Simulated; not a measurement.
# Metal on semiconductor: SiC/AlN/TiC, part 3 of 5

Aim: where the metal's Fermi level sits in the semiconductor's gap in SiC/AlN/TiC, and what the stack passes. The semiconductor is SiC zinc blende(111), undoped, with its far face capped by hydrogen, and the metal is TiC rock salt(111), with AlN wurtzite(0001) between them (whole bilayers). After relaxation the nearest pair at the metal is C–Al at 1.98 Å, along the normal. The common net has a side of 3.13 Å, which strains the semiconductor by +1.1 %, the layer between by +0.0 % and the metal by +2.2 %, against typed lattice constants near PBE's. The first steps treat the bulk crystals alone.

PBE DFT, plane waves, PAW files (the session's first sound run).

So far. Step 4 (Relaxing the interfaces): The largest force component on a free atom ends at 0.026 eV/Å. The work functions of the outer faces are 2.02 and 6.68 eV.

### 5. The contact's transmission, atomic planes in the barrier 4, gap between the electrodes 7.01 Å

This step: PBE DFT, plane waves, PAW files; ballistic transmission by layer matching between semi-infinite leads.

System of this step: SiC/AlN/TiC. The cell holds 33 atoms: 14 C, 7 Si, 2 N, 2 Al, 7 Ti and 1 H. Its edges and angles: a = 3.130 Å, b = 3.130 Å, c = 53.801 Å, α = 90.0°, β = 90.0°, γ = 120.0°. Regions: left electrode, 14 atoms (7 C and 7 Si); barrier, 4 atoms (2 N and 2 Al); right electrode, 14 atoms (7 C and 7 Ti). Vacuum lies along c.

The semiconductor is one lead and the metal the other. The lead's open channels mark its band edges against the Fermi level.

input.yaml

```yaml
crystal:
  lattice:
    - [3.13, 0.0, 0.0]
    - [-1.565, 2.7106595138, 0.0]
    - [0.0, 0.0, 53.8012930612]
  atoms:
    - { symbol: C, position: [0.66666667, 0.33333333, 0.1505540023] }
    - { symbol: Si, position: [0.0, 0.0, 0.1621786881] }
    - { symbol: C, position: [0.0, 0.0, 0.1974572718] }
    - { symbol: Si, position: [0.33333333, 0.66666667, 0.2090819576] }
    - { symbol: C, position: [0.33333333, 0.66666667, 0.2443605412] }
    - { symbol: Si, position: [0.66666667, 0.33333333, 0.255985227] }
    - { symbol: C, position: [0.66666667, 0.33333333, 0.2912638107] }
    - { symbol: Si, position: [0.0, 0.0, 0.3028884965] }
    - { symbol: C, position: [0.0, 0.0, 0.3381670801] }
    - { symbol: Si, position: [0.33333333, 0.66666667, 0.3497917659] }
    - { symbol: C, position: [0.33333333, 0.66666667, 0.3850703496] }
    - { symbol: Si, position: [0.66666667, 0.33333333, 0.3966950354] }
    - { symbol: C, position: [0.66666667, 0.33333333, 0.4322777621] }
    - { symbol: Si, position: [0.0, 0.0, 0.443046459] }
    - { symbol: "N", position: [0.0, 0.0, 0.4766893825] }
    - { symbol: Al, position: [0.33333333, 0.66666667, 0.4891918043] }
    - { symbol: "N", position: [0.33333333, 0.66666667, 0.5238134285] }
    - { symbol: Al, position: [0.0, 0.0, 0.5364948635] }
    - { symbol: C, position: [0.0, 0.0, 0.5732762128] }
    - { symbol: Ti, position: [0.33333333, 0.66666667, 0.5921430178] }
    - { symbol: C, position: [0.66666667, 0.33333333, 0.6173527022] }
    - { symbol: Ti, position: [0.0, 0.0, 0.6403107841] }
    - { symbol: C, position: [0.33333333, 0.66666667, 0.663268866] }
    - { symbol: Ti, position: [0.66666667, 0.33333333, 0.6862269479] }
    - { symbol: C, position: [0.0, 0.0, 0.7091850297] }
    - { symbol: Ti, position: [0.33333333, 0.66666667, 0.7321431116] }
    - { symbol: C, position: [0.66666667, 0.33333333, 0.7551011935] }
    - { symbol: Ti, position: [0.0, 0.0, 0.7780592754] }
    - { symbol: C, position: [0.33333333, 0.66666667, 0.8010173573] }
    - { symbol: Ti, position: [0.66666667, 0.33333333, 0.8239754392] }
    - { symbol: C, position: [0.0, 0.0, 0.8469335211] }
    - { symbol: Ti, position: [0.33333333, 0.66666667, 0.8698916029] }
    - { symbol: H, position: [0.66666667, 0.33333333, 0.1301083971] }
kpoints:
  mp_grid: { grid: [12, 12, 1] }
scf:
  occupations: { method: fermi_dirac, width: 0.1 }
  max_iter: 150
hamiltonian:
  xc: pbe
efield:
  axis: 3
  dipole_correction: true
output:
  transmission:
    kmesh: [18, 18]
    e_range: [-2.5, 2.5]
    de: 0.05
    leads: [[5, 7], [25, 27]]
  dos: { projected: true, e_range: [-6, 5], de: 0.05 }
  write_potential: true
  write_density: true
  volumetric_format: npy
  elf: true
```

The run is started by

```bash
$ dft run input.yaml --threads 4 --pin off --max-ram 16384MiB --backend cpu --events-out ev --progress --plain --runs-dir out
```

Numbers of over 12 decimals in the logs are rounded to 6 here.

Log:

```text
[...]
Crystal: 33 atoms, lattice volume = 456.470 Å³
Basis set: ecut = 420 eV, 8843 PW (Γ)
Bands: 126, of which v1, the nominal top of the filled ones, is band 93 counted from 1 (92 counted from 0)
Symmetry: 6 space group operations
[...]
k-points: 19 of 144 (time reversal used)
[...]
SCF iter   1: F=—  HF=-27336.051159 eV  |F-HF|=—  |Δ(HF+E_count)|=         —  Δρ=5.31e-3  dr2=7.35e0  ethr=1.77e-3  p=-0.066 e·Å  D=-2.62e-2 V/Å  ΔV_dip=1.41 eV  dr2_dipole=4.28e0  V_vac-E_F(+/−)=4.38/2.97 eV  ⟨swp⟩=10.4  Hψ=13372  notcnv=0  defer=74
[...]
SCF iter  21: F=-27335.919694 eV  HF=-27335.919694 eV  |F-HF|=2.29e-8  |Δ(HF+E_count)|=   2.25e-9  Δρ=8.07e-7  dr2=1.90e-8  ethr=5.41e-11  p=-0.080 e·Å  D=-3.19e-2 V/Å  ΔV_dip=1.71 eV  dr2_dipole=6.80e-9  V_vac-E_F(+/−)=4.49/2.79 eV  ⟨swp⟩=20.7  Hψ=12114  notcnv=0
WARN: efield: at this solve's end the planar-averaged density reaches 9.42e-4 e/Å³ inside the ramp window [0.9314, 0.0686] (bound 1e-5 e/Å³); the window's nearer edge stands 3.31 Å from this solve's nearest atom along the axis. Its work functions, free energy, forces, stress, dipole, levels and responses can be off, and this figure does not tell by how much. The cell may have no vacuum along `efield.axis`. A short vacuum, a low `basis.ecutwfc` or `basis.ecutrho_ratio` and negative occupations (`scf.occupations.method`) can put density there. See the manual's quickstart, § The vacuum guard
SCF 1 converged in 21 iterations: F = -27335.919694 eV  dr2 = 1.90e-8
[...]
transmission: 164 of 1628 steps passed
transmission: 328 of 1628 steps passed
[...]
transmission: 1628 of 1628 steps passed
WARN: The output density's exchange-correlation potential varies sharply where the density is thin. Do not read a vacuum level from v_tot or v_xc, or from such a field of the output density. On a cell that repeats whose density bears no net charge and no dipole along the vacuum's axis use v_es (v_loc + v_h of the components); under efield.dipole_correction with no amplitude use v_es + v_field, which holds any externa [...]
SCF converged after 21 iterations
Free energy (F): -27335.919694 eV
[...]
Internal energy: -27335.636840 eV  (E = F + TS)
E sigma→0 (E₀):  -27335.778267 eV
Entropy (-TS):   -0.282854 eV (-8.571 meV/atom)
Fermi energy:    8.079501 eV
Dipole field:    D = -0.031940 V/Å  (p = -0.080571 e·Å, saw-weighted, corrected)
Work function:   Φ+ = 4.4928 eV (in doubt: plateau slope 1.1e-1 eV/Å)   Φ− = 2.7910 eV
[...]
Vacuum region:   at the solve's end the planar-averaged density reaches 9.42e-4 e/Å³ inside the ramp window [0.9314, 0.0686] (bound 1e-5 e/Å³)
[...]
--- Band table (eV; the first three rows and the last of 19) ---
  k-point 0: bands = [... 89 lower, 8.0090, 8.6093, 8.6610, 8.6610, 9.0839, 9.0839, 9.2325, 9.2325, ... 29 higher]
  k-point 1: bands = [... 89 lower, 7.9512, 8.0957, 8.4985, 8.5579, 8.7397, 8.8738, 9.0507, 9.2986, ... 29 higher]
  k-point 2: bands = [... 89 lower, 7.5195, 7.8118, 8.0700, 8.1447, 8.4653, 8.8309, 9.1160, 9.1199, ... 29 higher]
  k-point 18: bands = [... 89 lower, 6.1221, 6.6480, 7.4270, 8.0144, 8.4066, 9.8129, 10.1840, 10.2179, ... 29 higher]
--- Transmission ---
  basis      : 73 plane waves across, 44 finite elements along
  points     : 37, standing for a mesh of 18 x 18
  energies   : 101 from -2.500000 to 2.500000 eV about the Fermi level, 0.050000 eV apart; the leads are filled to 0.000000 eV, and channels, transmission and decay are at 0.000000 eV
  crystal 0  : C1Si1, at the sites [5, 7], period 2.5235 Å, over 15.14 Å; its Hamiltonian steps by up to 120.8 meV: too much for a lead, lay more layers or, if its atoms are ordered, name the step of that order
    offset         : up to 0.0000 Å between an atom of the period and one for which it stands
    channels       : 2.777778e-2 a spin
    conductance    : none, the energies end too early or step too widely for 300 K: set another output.transmission.e_range or a lower de, or, where they end at an eighth of basis.ecutwfc, a higher one
    slowest decay  : 0.0781 /Å at (0.4444, 0.0556)
  crystal 1  : Ti1C1, at the sites [25, 27], period 2.4703 Å, over 14.82 Å; its Hamiltonian steps by up to 14.1 meV
[...]
channels       : 3.981481e-1 a spin
[...]
slowest decay  : 0.0039 /Å at (0.1667, 0.0000)
  junction   : crystal 0 to crystal 1, 16.93 to 39.30 Å
    transmission   : 0.000000e0 a spin
[...]
```

The job ended after 2.9 min (4 threads of Arm Neoverse V2, shared host; peak memory 2.2 GiB).

Numbers from this step:

```yaml
free_energy: -27335.9197 eV
fermi_energy: 8.080 eV
level_to_which_the_leads_are_filled: 0 eV from the Fermi level
transmission_at_the_fermi_level_a_spin_zone_mean: 0
channels_of_the_lower_lead: 0.02778
channels_of_the_upper_lead: 0.3981
potential_step_in_the_lower_lead: 120.8 meV
potential_step_in_the_upper_lead: 14.1 meV
```

One spin. Table of transmission, zone mean by energy, zero at the Fermi level:

```tsv
energy (eV)	transmission, zone mean
-2.450	0.0597
-2.400	0.0332
-2.200	0.0159
-2.000	0.00748
-1.800	0.00249
-1.600	5.7e-4
-1.400	0
-1.200	0
-1.000	0
-0.800	0
-0.600	0
-0.400	0
-0.200	0
0.000	0
0.100	0.00871
0.200	0.00321
0.400	0.00405
0.600	0.00481
0.800	0.00701
1.000	0.0101
1.200	0.0126
1.400	0.0167
1.600	0.0228
1.800	0.0291
2.000	0.0360
2.200	0.0421
2.400	0.0533
2.450	0.0534
```

One spin. Open channels, zone mean against energy, zero at the Fermi level:

```tsv
energy (eV)	lower lead	upper lead
-2.400	0.843	1.94
-2.200	0.620	2.27
-2.000	0.435	1.99
-1.800	0.269	1.82
-1.600	0.120	1.68
-1.400	0	1.41
-1.200	0	1.26
-1.000	0	1.07
-0.800	0	0.926
-0.600	0	0.759
-0.400	0	0.574
-0.200	0	0.333
0.000	0.0278	0.398
0.200	0.0648	0.426
0.400	0.120	0.574
0.600	0.139	0.648
0.800	0.213	0.864
1.000	0.306	0.985
1.200	0.343	1.11
1.400	0.398	1.15
1.600	0.491	1.29
1.800	0.528	1.39
2.000	0.602	1.38
2.200	0.713	1.64
2.400	0.824	1.75
```

Projected DOS an atom over height of the atomic layer and energy from the Fermi level. Layers: H C Si C Si C Si C Si C Si C Si C Si N Al N Al C Ti C Ti C Ti C Ti C Ti C Ti C Ti; projections on atoms miss part of the total, and the computed bands can run out at the top of the range; a column is the mean of 3 neighbouring layers, the last of those left over.

Ten even steps from '0' (0.00 states/eV) to '9' (1.97 states/eV), each cell a mean:
```
00000000000
00110001112
11111167975
11212133534
00011145958
00001022527
00000012326
00000001214
00000000112
00000011004
00000021005
00000011110
00000032221
00000033342
11110025665
13220235555
13231212222
13232213233
13222512222
12232300111
12122300000
11111200000
```
Columns: height of the atomic layer (Å) from 7.94 to 45.6 (not evenly spaced); rows upwards: energy from the Fermi level (eV) from -6 to 5.

ELF in the ca plane at fractional y = 1.000, with atoms of Si and C and N and Al and Ti within 0.2 Å of it. It is the smooth field of the valence electrons, not physical close to the nuclei.

Ten even steps from '0' (0.02) to '9' (0.91), each cell a mean:
```
59953773000010002332159856861011000599547841
46788973112443113676436789851135521378888511
32367863246886324688622467621357763135653101
20124433468998434677510012112567873101110112
21146643358997434677521234312467873112321111
34578973124665213688534688841246752257775211
48877873001221002554248878851023200499778731
69940573000000001213269723861000000599317851
```
Columns run along c (16.0 Å, from fractional 0.31 to 0.61 of the cell), rows up along a (3.1 Å). Atoms in or near the plane, at fractional coordinates: C at (0.34, 0.00), Si at (0.44, 0.00), N at (0.48, 0.00), Al at (0.54, 0.00), C at (0.57, 0.00).

Electrostatic potential energy in the ca plane at fractional y = 1.000, with atoms of Si and C and N and Al and Ti within 0.2 Å of it. With pseudopotentials it is smooth inside the atoms' cores, unlike the true potential.

Values in eV, 5 rows by 16 columns, each cell a mean:
```
 12  12  12  12  12  12  11   8 -26 -15 -19  -2  10   9   8  -3
 12  12  12  12  12  12  11  10   3   5   6   3   8   4   6   7
 12  12  12  12  12  12  11  10   7   9   7  -1   7   1   4   8
 12  12  12  12  12  12  11  10  -5   0   3   4   9   6   7   5
 12  12  12  12  12  12  11   7 -31 -20 -28  -6  11  10   9  -6
```
Columns run along c (16.0 Å, from fractional 0.00 to 0.30 of the cell; values clipped at the 3rd and 97th percentile), rows up along a (3.1 Å). Atoms in or near the plane, at fractional coordinates: Si at (0.16, 0.00), C at (0.20, 0.00).

Valence density in the ca plane at fractional y = 1.000, with atoms of Si and C and N and Al and Ti within 0.2 Å of it. It is the smooth field of the valence electrons, not physical close to the nuclei.

Values in e/Å³, 5 rows by 16 columns, each cell a mean:
```
0.0 0.0 0.0 0.0 0.0 0.0 0.0 0.2 0.3 0.7 1.3 0.3 0.1 0.1 0.1 0.3
0.0 0.0 0.0 0.0 0.0 0.0 0.1 0.3 0.4 0.2 0.5 0.2 0.3 0.4 0.2 0.4
0.0 0.0 0.0 0.0 0.0 0.0 0.1 0.3 0.3 0.1 0.3 0.2 0.5 0.6 0.2 0.4
0.0 0.0 0.0 0.0 0.0 0.0 0.0 0.3 0.4 0.3 0.7 0.2 0.2 0.3 0.2 0.4
0.0 0.0 0.0 0.0 0.0 0.0 0.0 0.2 0.2 0.9 1.5 0.3 0.1 0.1 0.1 0.2
```
Columns run along c (16.0 Å, from fractional 0.01 to 0.31 of the cell), rows up along a (3.1 Å). Atoms in or near the plane, at fractional coordinates: Si at (0.16, 0.00), C at (0.20, 0.00), Si at (0.30, 0.00).

The semiconductor's channels close between -1.50 and -0.10 eV. In the worse lead the potential repeats within 121 meV, which the program flags as too much for a lead, so a field runs through the lead, as a polar stacking gives, or the lead is short. At one or more of this run's solves the program warned of density in the dipole ramp over its bound, where dipole, forces and levels can be off.

(Continued in part 4 of 5.)

[Logs are printed without paths, hosts, clocks, repeated set-up lines and the standing remarks that a program may print on its own settings, such as how far it seeks lower states.]

[Hosts, paths, dates, database ids (printed as entryN), source tags and the programs' standing remarks are cut or masked in the printed files.]
